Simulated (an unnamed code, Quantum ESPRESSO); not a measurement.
# antimonene, 1 layer: simulated STM images, part 2 of 2

Wanted: constant-height and constant-current maps of antimonene, 1 layer.

Quantum ESPRESSO 7.5; plane-wave DFT, LDA, GBRV ultrasoft pseudopotentials; geometry and cross-check by the unnamed code with PAW datasets.

So far. Step 4 (Electrostatic potential): The vacuum is flat to 0.1 meV/Å, so its level is well defined. Inside the slab the curve depends on the local part of the pseudopotentials; only the vacuum level has a meaning of its own.

## Step 7: Image for the window 0 to 1 eV

ildos1.in

```
&inputpp
  prefix = 'nscf'
  outdir = './out'
  filplot = 'ildos1.dat'
  plot_num = 10
  emin = -1.2054
  emax = -0.2054
/
```

Started as:

```
OMP_NUM_THREADS=1 mpirun -n 2 pp.x -in ildos1.in > ildos1.out
```

Numbers from this step:

```
corrugation, 0 to 1 eV, current set at 2.5 Å                                   : 0.2659 Å
corrugation, 0 to 1 eV, current set at 3.5 Å                                   : 0.1093 Å
decay constant κ of the states from 0 to 1 eV (the density falls as exp(−2κz)) : 1.005 Å⁻¹
```

Window 0 to 1 eV. Table of planar mean of the window's density by height over the top atom:

| height over the top atom (Å) | planar mean of the window's density (e/Å³) |
| --- | --- |
| 1.50 | 0.00244 |
| 1.70 | 0.00185 |
| 1.90 | 0.00136 |
| 2.10 | 9.8e-4 |
| 2.30 | 6.9e-4 |
| 2.50 | 4.8e-4 |
| 2.70 | 3.3e-4 |
| 2.90 | 2.3e-4 |
| 3.10 | 1.5e-4 |
| 3.30 | 1.0e-4 |
| 3.50 | 6.8e-5 |
| 3.70 | 4.5e-5 |
| 3.90 | 2.9e-5 |
| 4.10 | 1.9e-5 |
| 4.30 | 1.3e-5 |
| 4.50 | 8.2e-6 |
| 4.70 | 5.4e-6 |
| 4.90 | 3.5e-6 |

Density over a1 and a2. Window 0 to 1 eV about the Fermi level; constant height, 2.5 Å over the top atom.

Ten even steps from '_' (3.57 × 1e-4 e/Å³) to '@' (5.56 × 1e-4 e/Å³), each cell a mean:
```
%%%%%%%%%%%%%%############******************############%%%%%%%%%%%%%%%%
%%%%%%%%%%%%%%%%%%%%%%########################%%%%%%%%%%%%%%%%%%%%%%%%%%
%%%%%%%%%%%%%%%%%%%%%%%%%%%%%%%%%%%%%%%%%%%%%%%%%%%%%%%%%%%%%%%%%%######
####%%%%%%%%%%@@@@@@@@@@@@@@@@@@@@@@@@@@@@@@@@@@%%%%%%%%%%##############
####%%%%%%%%@@@@@@@@@@@@@@@@@@@@@@@@@@@@@@@@@@%%%%%%%%##################
######%%%%%%@@@@@@@@@@@@@@@@@@@@@@@@@@@@@@%%%%%%%%######****************
**####%%%%%%@@@@@@@@@@@@@@@@@@@@@@@@@@@@%%%%######****++++++++++++++****
****####%%%%@@@@@@@@@@@@@@@@@@@@@@@@%%%%####****++++++============++++++
++**####%%%%@@@@@@@@@@@@@@@@@@@@%%%%####****++++====------------======++
++****##%%%%@@@@@@@@@@@@@@@@%%%%%%##****++++==------::::::::::------==++
++****##%%%%@@@@@@@@@@@@@@%%%%####**++++==----::::::........::::----====
++**####%%%%@@@@@@@@@@%%%%%%##****++==----::::......____......::::--====
++**####%%%%@@@@@@@@%%%%####**++++==--::::....____________....::::--==++
****##%%%%%%@@@@%%%%%%####**++====--::::..________________....::----==++
**####%%%%%%%%%%%%%%####**++====--::....________________....::::--==++++
**##%%%%%%%%%%%%%%####**++++==--::::....______________....::::--====++**
####%%%%%%%%%%%%####**++++==----::::....____________....::::--====++****
##%%%%%%%%%%%%####****++++==----::::................::::----==++++****##
##%%%%%%%%%%######****++++==------::::::::::::::::::----====++++****####
%%%%%%%%%%######******++++======------------------====++++++****########
%%%%%%%%%%########******++++++==================++++++******########%%%%
%%%%%%%%%%##########********++++++++++++++++++++******##########%%%%%%%%
```
Columns: a1 from 0 to 0.972; rows upwards: a2 from 0 to 0.972.

Tip height over the top atom over a1 and a2. Window 0 to 1 eV about the Fermi level; constant current, set by the mean density at 2.5 Å.

Values in Å, 12 rows by 16 columns, each cell a mean:
```
2.54 2.54 2.54 2.54 2.53 2.52 2.52 2.51 2.51 2.52 2.53 2.53 2.54 2.54 2.54 2.54
2.54 2.54 2.55 2.55 2.55 2.55 2.55 2.54 2.55 2.55 2.55 2.55 2.54 2.54 2.53 2.53
2.53 2.54 2.55 2.56 2.56 2.56 2.56 2.56 2.56 2.56 2.55 2.54 2.53 2.52 2.51 2.52
2.51 2.53 2.55 2.56 2.57 2.57 2.57 2.56 2.56 2.54 2.52 2.51 2.49 2.48 2.48 2.50
2.50 2.53 2.55 2.56 2.57 2.57 2.56 2.55 2.53 2.50 2.48 2.45 2.44 2.44 2.45 2.47
2.49 2.52 2.55 2.56 2.56 2.56 2.54 2.52 2.49 2.45 2.42 2.39 2.38 2.39 2.42 2.46
2.50 2.53 2.55 2.56 2.56 2.54 2.51 2.48 2.43 2.39 2.36 2.34 2.34 2.37 2.41 2.45
2.51 2.53 2.55 2.55 2.54 2.51 2.48 2.43 2.38 2.34 2.31 2.31 2.33 2.37 2.42 2.47
2.52 2.54 2.55 2.54 2.52 2.49 2.45 2.40 2.36 2.33 2.32 2.33 2.36 2.40 2.45 2.49
2.53 2.54 2.54 2.53 2.50 2.47 2.43 2.40 2.37 2.35 2.36 2.38 2.41 2.45 2.48 2.51
2.54 2.54 2.53 2.52 2.50 2.47 2.45 2.42 2.41 2.41 2.42 2.44 2.47 2.49 2.51 2.53
2.54 2.54 2.53 2.52 2.51 2.49 2.48 2.47 2.46 2.47 2.48 2.50 2.51 2.52 2.53 2.54
```
Columns: a1 from 0 to 0.972; rows upwards: a2 from 0 to 0.972.

Density over a1 and a2. Window 0 to 1 eV about the Fermi level; constant height, 3.5 Å over the top atom.

Ten even steps from '_' (5.84 × 1e-5 e/Å³) to '@' (7.25 × 1e-5 e/Å³), each cell a mean:
```
@@@@@@@@@@@@%%%%%%%%######********************######%%%%%%@@@@@@@@@@@@@@
@@@@@@@@@@@@%%%%%%%%%%########################%%%%%%%%%%@@@@@@@@@@@@@@@@
@@@@@@@@@@@@%%%%%%%%%%%%%%############%%%%%%%%%%%%%%@@@@@@@@@@@@@@@@@@@@
%%%%%%%%%%%%%%%%%%%%%%%%%%%%%%%%%%%%%%%%%%%%%%%%%%%%%%%%%%%%%%%%%%%%%%%%
%%%%%%%%%%%%%%%%%%%%%%%%%%%%%%%%%%%%%%%%%%%%%%%%%%%%%%%%%%%%%%%%%%%%%%%%
######%%%%%%%%%%%%%%%%@@@@@@@@@@%%%%%%%%%%%%%%%%%%######################
**######%%%%%%%%%%@@@@@@@@@@@@@@%%%%%%%%%%########**********************
****######%%%%%%%%@@@@@@@@@@@@%%%%%%%%######******++++++++++++++++++++**
++****######%%%%%%@@@@@@@@%%%%%%%%######****++++========------========++
++****######%%%%%%%%@@%%%%%%%%######****++====--------::::::--------====
++****####%%%%%%%%%%%%%%%%%%####****++====----::::::......::::::----====
++****####%%%%%%%%%%%%%%%%####**++++==----::::................::::--====
++**####%%%%%%%%%%%%%%%%####**++++==--::::....____________....::::--====
****####%%%%%%%%%%%%%%####**++====--::::..________________....::----==++
**####%%%%%%%%%%%%%%####**++++==--::::..________________....::::--==++**
####%%%%%%@@%%%%%%####****++==----::....______________....::::--==++****
%%%%%%@@@@@@%%%%%%####**++++==--::::....__________......::----==++****##
%%@@@@@@@@@@%%%%%%####**++====--::::................::----==++++**####%%
@@@@@@@@@@@@%%%%%%##****++====----::::::::::::::::----====++****####%%%%
@@@@@@@@@@@@@@%%%%##****++++====------------------====++****####%%%%@@@@
@@@@@@@@@@@@@@%%%%####****++++==================++++****####%%%%@@@@@@@@
@@@@@@@@@@@@%%%%%%####******++++++++++++++++++++****####%%%%%%@@@@@@@@@@
```
Columns: a1 from 0 to 0.972; rows upwards: a2 from 0 to 0.972.

Tip height over the top atom over a1 and a2. Window 0 to 1 eV about the Fermi level; constant current, set by the mean density at 3.5 Å.

Values in Å, 12 rows by 16 columns, each cell a mean:
```
3.53 3.53 3.53 3.52 3.51 3.51 3.50 3.50 3.50 3.50 3.51 3.52 3.52 3.53 3.53 3.53
3.53 3.53 3.52 3.52 3.52 3.52 3.51 3.51 3.52 3.52 3.52 3.52 3.52 3.53 3.53 3.53
3.52 3.52 3.52 3.52 3.52 3.52 3.52 3.52 3.52 3.52 3.52 3.52 3.52 3.52 3.52 3.52
3.51 3.51 3.52 3.52 3.52 3.52 3.52 3.52 3.52 3.52 3.51 3.50 3.50 3.50 3.50 3.50
3.50 3.51 3.51 3.52 3.52 3.52 3.52 3.52 3.51 3.50 3.49 3.48 3.48 3.48 3.48 3.49
3.49 3.50 3.51 3.52 3.52 3.52 3.51 3.50 3.49 3.48 3.46 3.46 3.45 3.46 3.47 3.48
3.49 3.51 3.52 3.52 3.52 3.51 3.50 3.49 3.47 3.45 3.44 3.44 3.44 3.45 3.46 3.48
3.50 3.51 3.52 3.52 3.52 3.50 3.49 3.47 3.45 3.44 3.43 3.43 3.43 3.45 3.47 3.48
3.51 3.52 3.52 3.52 3.51 3.50 3.48 3.46 3.44 3.43 3.43 3.43 3.44 3.46 3.48 3.50
3.52 3.53 3.53 3.52 3.51 3.49 3.47 3.46 3.45 3.44 3.44 3.45 3.47 3.48 3.50 3.51
3.53 3.53 3.53 3.52 3.51 3.49 3.48 3.47 3.46 3.46 3.46 3.48 3.49 3.50 3.52 3.52
3.53 3.53 3.53 3.52 3.51 3.50 3.49 3.48 3.48 3.48 3.49 3.50 3.51 3.52 3.53 3.53
```
Columns: a1 from 0 to 0.972; rows upwards: a2 from 0 to 0.972.

## Step 8: Image for the window -0.3 to 0 eV

ildos2.in

```
&inputpp
  prefix = 'nscf'
  outdir = './out'
  filplot = 'ildos2.dat'
  plot_num = 10
  emin = -1.5054
  emax = -1.2054
/
```

Started as:

```
OMP_NUM_THREADS=1 mpirun -n 2 pp.x -in ildos2.in > ildos2.out
```

Window -0.3 to 0 eV. The planar mean of the window's density stays at 0 e/Å³ for height over the top atom from 1.5 to 4.9 Å.

The density is 0 e/Å³ all over the map of a1 and a2.

## Step 9: States from 0 to 2.2 eV

ildos3.in

```
&inputpp
  prefix = 'nscf'
  outdir = './out'
  filplot = 'ildos3.dat'
  plot_num = 10
  emin = -1.2054
  emax = 0.9946
/
```

Started as:

```
OMP_NUM_THREADS=1 mpirun -n 2 pp.x -in ildos3.in > ildos3.out
```

Read from the output:

- corrugation, 0 to 2.2 eV, current set at 2.5 Å: 0.2406 Å
- corrugation, 0 to 2.2 eV, current set at 3.5 Å: 0.06723 Å
- decay constant κ of the states from 0 to 2.2 eV (the density falls as exp(−2κz)): 0.9751 Å⁻¹

Window 0 to 2.2 eV. Table of planar mean of the window's density by height over the top atom:

| height over the top atom (Å) | planar mean of the window's density (e/Å³) |
| --- | --- |
| 1.50 | 0.0165 |
| 1.70 | 0.0122 |
| 1.90 | 0.00877 |
| 2.10 | 0.00622 |
| 2.30 | 0.00436 |
| 2.50 | 0.00303 |
| 2.70 | 0.00208 |
| 2.90 | 0.00142 |
| 3.10 | 9.7e-4 |
| 3.30 | 6.5e-4 |
| 3.50 | 4.4e-4 |
| 3.70 | 3.0e-4 |
| 3.90 | 2.0e-4 |
| 4.10 | 1.3e-4 |
| 4.30 | 9.0e-5 |
| 4.50 | 6.0e-5 |
| 4.70 | 4.1e-5 |
| 4.90 | 2.7e-5 |

Tip height over the top atom over a1 and a2. Window 0 to 2.2 eV about the Fermi level; constant current, set by the mean density at 2.5 Å.

Values in Å, 12 rows by 16 columns, each cell a mean:
```
2.49 2.49 2.51 2.52 2.53 2.53 2.53 2.53 2.53 2.53 2.53 2.52 2.51 2.50 2.49 2.48
2.50 2.51 2.53 2.54 2.55 2.56 2.56 2.56 2.56 2.56 2.55 2.53 2.52 2.50 2.49 2.49
2.51 2.53 2.55 2.56 2.57 2.57 2.57 2.57 2.57 2.56 2.55 2.53 2.50 2.49 2.48 2.49
2.51 2.54 2.56 2.57 2.58 2.58 2.58 2.58 2.57 2.55 2.53 2.50 2.48 2.47 2.47 2.49
2.52 2.54 2.56 2.57 2.58 2.58 2.57 2.56 2.55 2.52 2.49 2.46 2.44 2.44 2.46 2.48
2.52 2.54 2.56 2.57 2.57 2.57 2.56 2.54 2.51 2.47 2.44 2.41 2.40 2.41 2.44 2.48
2.52 2.54 2.56 2.57 2.56 2.55 2.53 2.50 2.46 2.42 2.39 2.37 2.37 2.40 2.44 2.48
2.51 2.54 2.55 2.55 2.54 2.52 2.49 2.45 2.41 2.37 2.35 2.35 2.37 2.40 2.44 2.48
2.51 2.52 2.53 2.52 2.51 2.48 2.45 2.42 2.38 2.36 2.35 2.36 2.39 2.42 2.45 2.49
2.50 2.51 2.50 2.50 2.48 2.46 2.44 2.41 2.39 2.38 2.39 2.40 2.42 2.45 2.47 2.49
2.49 2.49 2.49 2.48 2.47 2.46 2.45 2.44 2.44 2.44 2.44 2.45 2.46 2.47 2.48 2.49
2.48 2.48 2.49 2.49 2.49 2.49 2.49 2.49 2.49 2.49 2.49 2.49 2.49 2.49 2.49 2.48
```
Columns: a1 from 0 to 0.972; rows upwards: a2 from 0 to 0.972.

## Step 10: Cross-check with the unnamed code

A second code with its own PAW datasets, on the same atoms.

Level of this step: plane-wave DFT, PBE, unnamed-code PAW (unnamed code).

input.yaml

```yaml
crystal:
  lattice:
    - [4.12, 0.0, 0.0]
    - [-2.06, 3.5680246636, 0.0]
    - [0.0, 0.0, 17.65]
  atoms:
    - { symbol: Sb, position: [0.6666666667, 0.3333333333, 0.4536732917] }
    - { symbol: Sb, position: [0.3333333333, 0.6666666667, 0.5463267083] }
kpoints:
  mp_grid: { grid: [18, 18, 1] }
hamiltonian:
  xc: pbe
scf:
  occupations: { method: fermi_dirac, width: 0.05 }
  convergence: { dr2_threshold: 1.0e-08 }
output:
  band_densities:
    - { e_range: [-1.0, 0.0] }
    - { e_range: [0.0, 1.0] }
    - { e_range: [-0.3, 0.0] }
    - { e_range: [0.0, 2.2] }
  write_potential: true
  write_density: true
  volumetric_format: npy
```

Started as:

```
dft run input.yaml --threads 2 --pin off --max-ram 4096MiB --backend cpu --events-out ev --progress --plain --runs-dir out
```

It took 6.4 s on 2 threads; peak memory 0.54 GiB; 12 s of CPU time.

Numbers from this step:

| Item | Value |
| --- | --- |
| free energy | -12968.8233 eV |
| Fermi energy | -0.9099 eV |
| corrugation, -1 to 0 eV, current set at 2.5 Å | 0.4842 Å |
| corrugation, -1 to 0 eV, current set at 3.5 Å | 0.1028 Å |
| decay constant κ of the states from -1 to 0 eV (the density falls as exp(−2κz)) | 1.138 Å⁻¹ |
| apparent barrier height (κ/0.512)², -1 to 0 eV | 4.932 eV |
| corrugation, 0 to 1 eV, current set at 2.5 Å | 0.3524 Å |
| corrugation, 0 to 1 eV, current set at 3.5 Å | 0.1659 Å |
| decay constant κ of the states from 0 to 1 eV (the density falls as exp(−2κz)) | 1.013 Å⁻¹ |
| apparent barrier height (κ/0.512)², 0 to 1 eV | 3.909 eV |
| corrugation, 0 to 2.2 eV, current set at 2.5 Å | 0.2677 Å |
| corrugation, 0 to 2.2 eV, current set at 3.5 Å | 0.07751 Å |
| decay constant κ of the states from 0 to 2.2 eV (the density falls as exp(−2κz)) | 0.9414 Å⁻¹ |
| apparent barrier height (κ/0.512)², 0 to 2.2 eV | 3.377 eV |

Tip height over the top atom over a1 and a2. Window -1 to 0 eV about the Fermi level; constant current, set by the mean density at 2.5 Å.

Values in Å, 12 rows by 16 columns, each cell a mean:
```
2.21 2.32 2.42 2.51 2.56 2.60 2.62 2.63 2.63 2.62 2.59 2.54 2.47 2.38 2.27 2.18
2.34 2.45 2.54 2.58 2.60 2.60 2.59 2.59 2.60 2.61 2.59 2.56 2.48 2.37 2.26 2.23
2.47 2.55 2.59 2.59 2.56 2.50 2.47 2.51 2.57 2.60 2.59 2.55 2.45 2.33 2.26 2.34
2.55 2.60 2.60 2.55 2.45 2.34 2.38 2.50 2.58 2.61 2.59 2.52 2.41 2.31 2.33 2.45
2.61 2.62 2.59 2.52 2.41 2.39 2.48 2.57 2.62 2.61 2.56 2.46 2.36 2.34 2.43 2.54
2.63 2.63 2.59 2.55 2.52 2.54 2.59 2.63 2.62 2.58 2.50 2.39 2.34 2.39 2.50 2.58
2.62 2.62 2.61 2.59 2.60 2.61 2.62 2.61 2.56 2.49 2.39 2.31 2.34 2.43 2.53 2.59
2.58 2.59 2.59 2.59 2.59 2.58 2.56 2.52 2.45 2.36 2.29 2.27 2.34 2.42 2.50 2.55
2.50 2.52 2.53 2.52 2.50 2.47 2.42 2.38 2.33 2.30 2.29 2.30 2.33 2.37 2.42 2.47
2.40 2.42 2.41 2.39 2.35 2.33 2.33 2.36 2.39 2.40 2.40 2.37 2.34 2.31 2.33 2.36
2.26 2.26 2.25 2.26 2.30 2.36 2.44 2.49 2.53 2.53 2.50 2.45 2.38 2.30 2.25 2.25
2.16 2.20 2.26 2.35 2.44 2.51 2.56 2.60 2.61 2.60 2.56 2.51 2.44 2.35 2.25 2.19
```
Columns: a1 from 0 to 0.967; rows upwards: a2 from 0 to 0.967.

Tip height over the top atom over a1 and a2. Window -1 to 0 eV about the Fermi level; constant current, set by the mean density at 3.5 Å.

Ten even steps from '0' (3.44 Å) to '9' (3.54 Å), each cell a mean:
```
001234567889999999988765421100
012345678899999999988765421100
123567888988888889988765421101
345678888877777788888765321111
456788887665556788888764321123
578888876544456788988754321234
788988764333456789987653222345
899987654333467899987643223456
999987654445678999876533234568
999987655567889999875432335678
999988776778999998764322345789
999988888899999887543222346789
999998888999988765432222356788
888888888888876554321122345678
777788877776654432211122345566
666666666555443322222222334455
455555544433332223222222233344
333333332222233344444333222223
222222112223344555555433222111
000111112334566777766543221111
000001223456788888877654321100
000012345678899999887654321100
```
Columns: a1 from 0 to 0.967; rows upwards: a2 from 0 to 0.967.

## Step 11: Self-consistent run, with degauss = 0.005

A sensitivity test on the input.

Level of this step: plane-wave DFT, LDA, GBRV ultrasoft pseudopotentials (Quantum ESPRESSO 7.5).

scf.w0.in

```
&control
  prefix = 'scf.w0'
  outdir = './out'
  pseudo_dir = './pseudo'
  calculation = 'scf'
  tprnfor = .true.
/
&system
  ibrav = 0
  nat = 2
  ntyp = 1
  ecutwfc = 40
  ecutrho = 200
  occupations = 'smearing'
  smearing = 'gaussian'
  degauss = 0.005
/
&electrons
  conv_thr = 1e-07
  mixing_beta = 0.4
  electron_maxstep = 120
  mixing_mode = 'local-TF'
/
ATOMIC_SPECIES
  Sb  121.7600  sb_lda_v1.4.uspp.F.UPF
CELL_PARAMETERS angstrom
  4.12000000000468 0.00000000000000 0.00000000000000
  -2.06000000000234 3.56802466359594 0.00000000000000
  0.00000000000000 0.00000000000000 17.65000000000000
ATOMIC_POSITIONS crystal
  Sb  0.666666666667 0.333333333333 0.453673291709
  Sb  0.333333333333 0.666666666667 0.546326708291
K_POINTS automatic
  12 12 1 0 0 0
```

Started as:

```
OMP_NUM_THREADS=1 mpirun -n 2 pw.x -nk 2 -in scf.w0.in > scf.w0.out
```

Beside the run it was changed from:

| quantity | this run | unchanged run | difference |
| --- | --- | --- | --- |
| free energy (eV) | -5021.843 | -5021.843 | 0 |
| SCF iterations | 12 | 12 |  |

The free energy moves by +0 meV an atom.

## Step 12: What came out

```yaml
corrugation_minus_1_to_0_ev_current_set_at_2p5_a: 0.44 Å
corrugation_minus_1_to_0_ev_current_set_at_3p5_a: 0.12 Å
corrugation_0_to_1_ev_current_set_at_2p5_a: 0.27 Å
corrugation_0_to_1_ev_current_set_at_3p5_a: 0.11 Å
corrugation_0_to_2p2_ev_current_set_at_2p5_a: 0.24 Å
corrugation_0_to_2p2_ev_current_set_at_3p5_a: 0.07 Å
```

In words: The largest range of heights, 0.44 Å, belongs to the window -1 to 0 eV. For filled states (-1 to 0 eV) the brightest point lies 1.0 Å, in the plane, from a top Sb atom, and the map's contrast (largest over least) is 2.6. For empty states (0 to 1 eV) the brightest point lies 0.0 Å, in the plane, from a top Sb atom, and the map's contrast (largest over least) is 1.6. A free electron at the Fermi level would decay with κ = 0.512 √4.48 = 1.08 1/Å; the first window decays with 1.21 1/Å, as deeper states and momentum along the surface both add to κ. Corrugations from the two codes differ by at most 0.09 Å. The unnamed code ran under PBE. The images are Tersoff-Hamann maps for an s-wave tip at heights below those of a real microscope, with no tip-induced band bending. The Fermi level lies inside the gap, where the smearing puts it; windows count from there. Spin-orbit coupling is left out; depending on the atoms that carry the levels of interest, it can split and shift them by tens to hundreds of meV.

[Logs are printed without paths, hosts, clocks, repeated set-up lines and the standing remarks that a program may print on its own settings, such as how far it seeks lower states.]

[Hosts, paths, dates, database ids (printed as entryN), source tags and the programs' standing remarks are cut or masked in the printed files.]

[Maps of the electrostatic potential energy from the unnamed code leave out the sawtooth potential of an applied field or a dipole correction, so their vacuum need not be flat; planar profiles and work functions include it.]
